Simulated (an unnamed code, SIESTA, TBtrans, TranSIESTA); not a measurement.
# H2 in line between two Nb chains (relaxed at zero bias, lead layers held): electron transport, part 2 of 5

Which level of theory is enough for the transmission of H2 in line between two Nb chains (relaxed at zero bias, lead layers held)? The current runs along the third cell vector; the first and last atoms are layers of the leads.

SIESTA 5.4.2, the unnamed code, TranSIESTA 5.4.2 and TBtrans 5.4.2; PBE, numerical atomic orbitals (DZP), PseudoDojo norm-conserving files converted to PSML; other levels are named step by step (the session's first sound run).

So far. Step 2 (Relaxation with the leads held): The path lists 12 of the run's 13 geometries; the energy of the last one is missing from the table. From the first geometry to the last the energy changes by -3.84 eV.

### Step 3. The same cell by plane waves

This step: PBE, plane waves with PAW; transmission by layers (unnamed code).

Plane waves have no basis tied to the atoms, so this run checks the orbital bases from outside. It uses PAW potentials and a periodic cell whose end atoms stand for the leads. Level: PBE, plane waves with PAW; transmission by layers.

File input.yaml:

```yaml
crystal:
  lattice:
    - [9.0, 0.0, 0.0]
    - [0.0, 9.0, 0.0]
    - [0.0, 0.0, 29.462]
  atoms:
    - { symbol: Nb, position: [0.5000000001, 0.5000000001, 0.0398818817] }
    - { symbol: Nb, position: [0.5000000001, 0.5000000001, 0.1196456453] }
    - { symbol: Nb, position: [0.5000000001, 0.5000000001, 0.1994094088] }
    - { symbol: Nb, position: [0.5000000001, 0.5000000001, 0.2791731723] }
    - { symbol: Nb, position: [0.4999999951, 0.5000000013, 0.3574797806] }
    - { symbol: Nb, position: [0.5000000009, 0.4999999992, 0.4274215491] }
    - { symbol: H, position: [0.5000000002, 0.4999999999, 0.4854983004] }
    - { symbol: H, position: [0.4999999989, 0.5000000002, 0.5145015359] }
    - { symbol: Nb, position: [0.5000000014, 0.4999999995, 0.572578273] }
    - { symbol: Nb, position: [0.5000000021, 0.5000000003, 0.6425202122] }
    - { symbol: Nb, position: [0.5000000001, 0.5000000001, 0.7208268279] }
    - { symbol: Nb, position: [0.5000000001, 0.5000000001, 0.8005905914] }
    - { symbol: Nb, position: [0.5000000001, 0.5000000001, 0.8803543549] }
    - { symbol: Nb, position: [0.5000000001, 0.5000000001, 0.9601181184] }
kpoints:
  mp_grid: { grid: [1, 1, 3] }
hamiltonian:
  xc: pbe
scf:
  occupations: { method: fermi_dirac, width: 0.05 }
output:
  transmission:
    leads: [[0, 1]]
    e_range: [-2.0, 2.0]
    de: 0.05
    kmesh: [1, 1]
    reduced_basis: true
  write_potential: true
  write_density: true
  volumetric_format: npy
```

Launch:

```sh
dft run input.yaml --threads 4 --pin off --max-ram 7168MiB --backend cpu --events-out ev --progress --plain --runs-dir out
```

Numbers of over 12 decimals in the logs are rounded to 6 here.

The log of the run:

```text
Warning: the atoms were moved onto the symmetric positions of the space group found under crystal.symmetry.tolerance 1.0e-5 (fractional; no operation is sought that the atoms, as they stand in a round, miss by more than twice it, and no atom is moved by as much as it), and the run uses the moved positions. Before a round's move an operation carried an atom to 3.78e-6 Å from where it should land, the largest such dist [...]
Engine: dft, aarch64-unknown-linux-gnu
Pseudopotentials: kind: paw
Pseudopotential: Nb, paw, valence charge 13, recommended cutoff 420 eV (normal), Nb.paw
Pseudopotential: H, paw, valence charge 1, recommended cutoff 420 eV (normal), H.paw
Functional definition: PBE
  parameter kappa = 0.804
  parameter beta = 0.066725
  exchange = pbe_x(kappa = kappa, mu = beta*pi^2/3)
  correlation = pbe_c(beta = beta)
Crystal: 14 atoms, lattice volume = 2386.422 Å³
Basis set: ecut = 420 eV, 46663 PW (Γ)
Bands: 95, of which v1, the nominal top of the filled ones, is band 79 counted from 1 (78 counted from 0)
Symmetry: 16 space group operations
Space group: P4/mmm (ITA 123), of the structure as read, at distance tolerance 1.3e-4 Å
k-points: 2 of 3
Non-local potential: Nb, projectors of the file, l = 0: 3, l = 1: 2, l = 2: 2, l = 3: 1
Non-local potential: H, projectors of the file, l = 0: 2, l = 1: 1
PAW form: soft (Blöchl's): semilocal exchange-correlation on the pseudo side does not see the compensation charge
PAW one-centre angular grid: Nb, 590 points (default); XC on 64 Gauss nodes
PAW one-centre angular grid: H, 110 points (default); XC on 64 Gauss nodes
Initial density: superposition of atomic densities (neutral atoms: chi_scale 0, normalization atom), corrected by the library's trained network
Initial wavefunctions: pseudopotential atomic-orbital guess
Functional: x = pbe(κ = 0.804, μ = 0.219515), c = pbe(β = 0.066725)
SCF iter   1: F=—  HF=-54607.780781 eV  |F-HF|=—  |Δ(HF+E_count)|=         —  Δρ=2.12e-2  dr2=1.89e2  ethr=1.77e-3  ⟨swp⟩=14.0  Hψ=828  notcnv=0
preconditioner: auto → LDOS  [insulator: Δε(μ)=0.174 eV  Ē_g=2.081 eV  σ=0.050 eV  W_gap=0.70  n_scr=220 (ndim 8)  ℏωp=6.0 eV  f_vac=0.693  D(μ)=24.27/eV (n_scr^D=92)  ε∞_Penn≈9.3  β→1.0]
SCF iter   2: F=—  HF=-54608.203133 eV  |F-HF|=—  |Δ(HF+E_count)|=   4.22e-1  Δρ=2.29e-2  dr2=9.00e1  ethr=1.77e-3  ⟨swp⟩=7.0  Hψ=517  notcnv=0
SCF iter   3: F=—  HF=-54605.230252 eV  |F-HF|=—  |Δ(HF+E_count)|=    2.97e0  Δρ=1.16e-2  dr2=1.85e1  ethr=1.77e-3  ⟨swp⟩=4.0  Hψ=396  notcnv=0
SCF iter   4: F=—  HF=-54604.487684 eV  |F-HF|=—  |Δ(HF+E_count)|=   7.43e-1  Δρ=4.99e-3  dr2=1.78e0  ethr=1.77e-3  ⟨swp⟩=4.0  Hψ=318  notcnv=0
SCF iter   5: F=—  HF=-54604.404090 eV  |F-HF|=—  |Δ(HF+E_count)|=   8.36e-2  Δρ=2.91e-3  dr2=8.53e-1  ethr=1.13e-3  ⟨swp⟩=2.0  Hψ=235  notcnv=0
SCF iter   6: F=—  HF=-54604.384833 eV  |F-HF|=—  |Δ(HF+E_count)|=   1.93e-2  Δρ=1.54e-3  dr2=2.51e-1  ethr=5.40e-4  ⟨swp⟩=1.0  Hψ=190  notcnv=0
SCF iter   7: F=—  HF=-54604.381766 eV  |F-HF|=—  |Δ(HF+E_count)|=   3.07e-3  Δρ=6.60e-4  dr2=4.56e-2  ethr=1.59e-4  ⟨swp⟩=2.0  Hψ=207  notcnv=0
SCF iter   8: F=—  HF=-54604.383136 eV  |F-HF|=—  |Δ(HF+E_count)|=   1.37e-3  Δρ=3.02e-4  dr2=6.48e-3  ethr=2.89e-5  ⟨swp⟩=1.0  Hψ=190  notcnv=0
SCF iter   9: F=—  HF=-54604.383192 eV  |F-HF|=—  |Δ(HF+E_count)|=   5.59e-5  Δρ=9.31e-5  dr2=1.01e-3  ethr=4.10e-6  ⟨swp⟩=2.0  Hψ=207  notcnv=0
SCF iter  10: F=—  HF=-54604.383224 eV  |F-HF|=—  |Δ(HF+E_count)|=   3.21e-5  Δρ=3.85e-5  dr2=9.20e-5  ethr=6.36e-7  ⟨swp⟩=2.0  Hψ=205  notcnv=0
SCF iter  11: F=—  HF=-54604.383325 eV  |F-HF|=—  |Δ(HF+E_count)|=   1.01e-4  Δρ=1.18e-5  dr2=6.34e-6  ethr=5.82e-8  ⟨swp⟩=3.0  Hψ=263  notcnv=0
SCF iter  12: F=—  HF=-54604.383327 eV  |F-HF|=—  |Δ(HF+E_count)|=   1.83e-6  Δρ=9.20e-6  dr2=6.50e-6  ethr=4.02e-9  ⟨swp⟩=3.0  Hψ=335  notcnv=0
SCF iter  13: F=—  HF=-54604.383326 eV  |F-HF|=—  |Δ(HF+E_count)|=   6.63e-7  Δρ=3.14e-6  dr2=8.80e-7  ethr=4.02e-9  ⟨swp⟩=2.5  Hψ=275  notcnv=0
SCF iter  14: F=-54604.383326 eV  HF=-54604.383326 eV  |F-HF|=1.75e-8  |Δ(HF+E_count)|=   3.61e-8  Δρ=1.13e-6  dr2=6.13e-8  ethr=6.33e-11  ⟨swp⟩=4.0  Hψ=548  notcnv=0
the search or the solves at the SCF's close seem to have found levels that the self-consistency loop had missed (the run counts 1). By its estimate they hold under 1e-12 electrons; where the run keeps them, the occupations were computed again with them
SCF 1 converged in 14 iterations: F = -54604.383326 eV  dr2 = 6.13e-8
  greatest PAW one-centre occupation: 0.998 electrons in one spin orbital (limit 2), on the Nb atom at site 10 (counted from 0), in its partial waves of l = 0
transmission: 37 of 222 steps passed
transmission: 74 of 222 steps passed
[...]
transmission: 222 of 222 steps passed
WARN: The output density's exchange-correlation potential varies sharply where the density is thin. Do not read a vacuum level from v_tot or v_xc, or from such a field of the output density. On a cell that repeats whose density bears no net charge and no dipole along the vacuum's axis use v_es (v_loc + v_h of the components); under efield.dipole_correction with no amplitude use v_es + v_field, which holds any externa [...]
SCF converged after 14 iterations
Free energy (F): -54604.383326 eV
Harris-Foulkes:  -54604.383326 eV  (|F-HF|=1.75e-8)
Internal energy: -54604.111595 eV  (E = F + TS)
E sigma→0 (E₀):  -54604.247461 eV
Entropy (-TS):   -0.271730 eV (-19.409 meV/atom)
Fermi energy:    -1.949244 eV
--- Per-component energies (eV) ---
  E_band       = -3936.216565
  E_kinetic    = 4769.515574
  E_local      = -35813.052569  (includes V_loc(G=0)·N_el)
  E_nonlocal   = 1510.792105
  E_hartree    = 14718.406828
  E_xc         = -2082.303754
  E_vxc        = -2521.466550  (∫ρ·V_xc dr)
  E_paw        = -36903.237732  (= ΣΔE_a)
  E_vpaw       = -1318.797485  (= ΣTr[D̂ρ^β])
  E_aug_tail   = -0.002560  (compensation charges beyond the density's cutoff)
  E_ewald      = -804.229488
  E_smearing   = -0.271730  (= −TS)
  E_closure    = 0.000000  (closes the sum)
  Σ components = -54604.383326   (vs F -54604.383326, Δ=0.00e0)
--- Band table (eV) ---
  k-point 0: bands = [... 75 lower, -2.1814, -2.0679, -2.0034, -1.9955, -1.8450, -1.8450, -1.8083, -1.8009, ... 12 higher]
  k-point 1: bands = [... 75 lower, -2.1746, -2.1427, -2.0128, -2.0043, -1.9493, -1.7985, -1.7917, -1.7878, ... 12 higher]
--- Transmission ---
  basis      : 717 plane waves across, 37 finite elements along
  points     : 1, standing for a mesh of 1 x 1
  energies   : 81 from -2.000000 to 2.000000 eV about the Fermi level, 0.050000 eV apart; the leads are filled to 0.000000 eV, and channels, transmission and decay are at 0.000000 eV
  crystal 0  : Nb1, at the sites [0, 1], period 2.3500 Å, over 18.80 Å; its Hamiltonian steps by up to 19.8 meV
    offset         : up to 0.0000 Å between an atom of the period and one for which it stands
    channels       : 6.000000e0 a spin
    conductance    : none, the energies end too early or step too widely for 300 K: set another output.transmission.e_range or a lower de, or, where they end at an eighth of basis.ecutwfc, a higher one
  junction   : crystal 0 to crystal 0, 0.70 to 27.81 Å
    transmission   : 1.101716e0 a spin
    error estimate : 1.396047e-5 a spin from the reduction of the transverse basis, at the most 2.558423e-4 at 1.750000 eV
    conductance    : none, the energies end too early or step too widely for 300 K: set another output.transmission.e_range or a lower de, or, where they end at an eighth of basis.ecutwfc, a higher one
```

It took 2.1 min on 4 threads of Arm Neoverse V2, shared host; peak memory 2.6 GiB; 6.8 min of CPU time.

This step gave:

```yaml
free_energy: -54604.3833 eV
transmission_at_the_fermi_level: 1.102
```

One spin. The transmission by energy, zero at the Fermi level:

energy (eV), transmission and a bar:
```
    -2.00       0.84 ####################
    -1.90       0.84 ####################
    -1.80       0.83 ####################
    -1.70       0.78 ###################
    -1.55       0.45 ###########
    -1.45       0.02 
    -1.35       0.26 ######
    -1.25       0.50 ############
    -1.15       0.60 ##############
    -1.05       0.66 ################
    -0.90       0.77 ###################
    -0.80       0.85 #####################
    -0.70       0.92 ######################
    -0.60       0.97 ########################
    -0.50       1.00 ########################
    -0.40       1.05 ##########################
    -0.25       1.07 ##########################
    -0.15       1.08 ##########################
    -0.05       1.10 ###########################
     0.00       1.10 ###########################
     0.05       1.10 ###########################
     0.15       1.10 ###########################
     0.25       1.09 ##########################
     0.40       1.08 ##########################
     0.50       1.06 ##########################
     0.60       1.05 ##########################
     0.70       1.04 #########################
     0.80       1.03 #########################
     0.90       1.03 #########################
     1.05       1.03 #########################
     1.15       1.03 #########################
     1.25       1.05 #########################
     1.35       1.07 ##########################
     1.45       1.10 ###########################
     1.55       1.13 ###########################
     1.70       1.10 ###########################
     1.75       1.23 ##############################
     1.80       0.92 ######################
     1.90       0.94 #######################
     2.00       0.96 #######################
```

One spin. Open channels of the lead against energy, zero at the Fermi level:

```tsv
energy (eV)	open channels of the lead
-2.000	3
-1.800	3
-1.600	3
-1.400	4
-1.200	4
-1.000	4
-0.800	4
-0.600	4
-0.400	6
-0.200	6
0.000	6
0.200	6
0.400	6
0.600	6
0.800	6
1.000	6
1.200	6
1.400	6
1.600	6
1.800	4
2.000	2
```

The transmission at the Fermi level is 1.10.

The transmission at the Fermi level comes to 1.10.

### Step 4. The electrode

This step: PBE, numerical atomic orbitals (DZP), PseudoDojo norm-conserving files converted to PSML; periodic bulk run (SIESTA 5.4.2).

System of this step: principal layer of the lead. The cell holds 4 atoms: 4 Nb. Its edges and angles: a = 9.000 Å, b = 9.000 Å, c = 9.400 Å, α = 90.0°, β = 90.0°, γ = 90.0°. Vacuum lies along a and b. The structure's axis is c.

First the electrode alone: a periodic run of one principal layer, saved for the self-energies. Its Fermi level is the reference for all that follows.

File ELEC.fdf:

```
SystemLabel ELEC
NumberOfAtoms 4
NumberOfSpecies 2
%block ChemicalSpeciesLabel
  1 41 Nb
  2 1 H
%endblock ChemicalSpeciesLabel
LatticeConstant 1.0 Ang
%block LatticeVectors
  9.000000 0.000000 0.000000
  0.000000 9.000000 0.000000
  0.000000 0.000000 9.400000
%endblock LatticeVectors
AtomicCoordinatesFormat Ang
%block AtomicCoordinatesAndAtomicSpecies
  4.500000 4.500000 1.175000 1
  4.500000 4.500000 3.525000 1
  4.500000 4.500000 5.875000 1
  4.500000 4.500000 8.225000 1
%endblock AtomicCoordinatesAndAtomicSpecies
XC.Functional GGA
XC.Authors PBE
PAO.BasisSize DZP
PAO.EnergyShift 0.01 Ry
PAO.SplitNorm 0.15
Mesh.Cutoff 300 Ry
ElectronicTemperature 300 K
Spin non-polarized
MaxSCFIterations 200
SCF.MustConverge true
SCF.DM.Tolerance 0.0001
SCF.H.Tolerance 0.001 eV
SCF.Mixer.Method Pulay
SCF.Mixer.Weight 0.1
SCF.Mixer.History 10
WriteMullikenPop 1
%block kgrid.MonkhorstPack
  1 0 0 0.0
  0 1 0 0.0
  0 0 32 0.0
%endblock kgrid.MonkhorstPack
Diag.ParallelOverK true
TS.HS.Save true
TS.DE.Save true
```

Launch:

```sh
OMP_NUM_THREADS=1 mpirun -n 4 siesta ELEC.fdf > dzp.lead.out
```

The log of the run:

```text
[set-up: chosen lines alone; mixer, timer, moment and ruler lines and repeats of a warning are left out throughout]
                           *  WELCOME TO SIESTA  *
reinit: Reading from file ELEC.fdf
reinit: System Label: ELEC
Semicore shell(s) with  8 electrons included in the valence for Nb
%block PAO.Basis                 # Define Basis set
# WARNING: This information might be incomplete!
Nb                    5                    # Species label, number of l-shells
 n=4   0   1                         # n, l, Nzeta
   3.051
   1.000
 n=5   0   2                         # n, l, Nzeta
   7.969      5.996
   1.000      1.000
 n=4   1   1                         # n, l, Nzeta
   3.497
   1.000
 n=5   1   1                         # n, l, Nzeta
   7.969
   1.000
 n=4   2   2                         # n, l, Nzeta
   6.142      4.248
   1.000      1.000
H                     1                    # Species label, number of l-shells
 n=1   0   2 P   1                   # n, l, Nzeta, Polarization, NzetaPol
   5.233      3.529
   1.000      1.000
%endblock PAO.Basis
siesta: System type = chain
initatomlists: Number of atoms, orbitals, and projectors:      4    76    72
redata: Spin configuration                          = none
redata: Mesh Cutoff                                 =   300.0000 Ry
redata: Max. number of SCF Iter                     =      200
Total number of electrons:    52.000000
siesta: k-grid: Number of k-points = 17
Attempting to read DM from file... Failed...
InitMesh: MESH = 96 x 96 x 100 = 921600
InitMesh: Mesh cutoff (required, used) =   300.000   312.785 Ry
[...]
iscf     Eharris(eV)        E_KS(eV)     FreeEng(eV)     dDmax    Ef(eV) dHmax(eV)
   scf:    1    -6742.760005    -6754.116132    -6754.144849  0.509212 -2.028372  6.884600
   scf:    2    -6756.421446    -6755.310742    -6755.337746  0.124149 -2.369790  5.307993
   scf:    3    -6758.051487    -6757.118844    -6757.142794  0.349360 -3.497974  0.328223
   scf:    4    -6757.192701    -6757.179831    -6757.203974  0.047620 -3.401810  0.443006
   scf:    5    -6757.211281    -6757.197396    -6757.220281  0.015569 -3.463782  0.134806
   scf:    6    -6757.198159    -6757.198123    -6757.222091  0.007543 -3.437644  0.047158
   scf:    7    -6757.198653    -6757.198399    -6757.222232  0.002112 -3.446055  0.022297
   scf:    8    -6757.198501    -6757.198451    -6757.222223  0.000320 -3.445084  0.026460
   scf:    9    -6757.198523    -6757.198496    -6757.222267  0.001520 -3.451427  0.004879
   scf:   10    -6757.198508    -6757.198502    -6757.222268  0.000341 -3.452859  0.000146
mix: Pulay -- inversion failed, > SVD [rank/size] 4 / 9
   scf:   11    -6757.198504    -6757.198503    -6757.222268  0.000004 -3.452878  0.000093
SCF Convergence by DM+H criterion
max |DM_out - DM_in|         :     0.0000043790
max |H_out - H_in|      (eV) :     0.0000928573
SCF cycle converged after 11 iterations
[...]
siesta: E_KS(eV) =            -6757.1985
[...]
Max    0.000000    constrained
[...]
siesta: Final energy (eV):
siesta:  Band Struct. =   -1385.607416
siesta:       Kinetic =    2005.656780
siesta:       Hartree =    4784.971563
siesta:         Edftu =       0.000000
siesta:       Eso     =       0.000000
siesta:    Ext. field =       0.000000
siesta:         Exch. =   -1319.795675
siesta:         Corr. =     -93.939598
siesta:     Bulk bias =       0.000000
siesta:   Exch.-corr. =   -1413.735273
siesta:  Ion-electron =  -11896.804921
siesta:       Ion-ion =    -237.286651
siesta:       Ekinion =       0.000000
siesta: D3 dispersion =       0.000000
siesta:         Total =   -6757.198503
siesta:         Fermi =      -3.452878
[...]
WARNING: BASIS_ENTHALPY and BASIS_HARRIS_ENTHALPY files are deprecated. They will be removed in future releases.
[...]
Mulliken Atomic Populations:
Atom #   charge [q] valence [e]  Species
     1    -0.000000   13.000000  Nb
     2    -0.000000   13.000000  Nb
     3     0.000000   13.000000  Nb
     4     0.000000   13.000000  Nb
--------------------
 Total    -0.000000
[...]
Job completed
Job completed
```

Numbers from this step:

```yaml
free_energy: -6757.2223 eV
fermi_energy: -3.453 eV
orbitals: 76
largest_coupling_past_the_next_principal_layer: 0 eV
```

SIESTA lists orbital radii in bohr. The longest on the lead's atoms, 7.97 bohr, is 4.22 Å, so two such orbitals overlap up to 8.43 Å; the nearest atoms of layers two apart are 11.75 Å apart. The projectors of the pseudopotentials let the Hamiltonian reach a little farther than the overlap.

A principal layer may touch only the next one. The stored Hamiltonian has no element past the next layer.

(Part 2 of 5 ends here.)

[Logs are printed without paths, hosts, clocks, repeated set-up lines and the standing remarks that a program may print on its own settings, such as how far it seeks lower states.]

[Hosts, paths, dates, database ids (printed as entryN), source tags and the programs' standing remarks are cut or masked in the printed files.]

[The hand estimate by Mott's formula is printed only where it lies within 25 % of the full integral.]
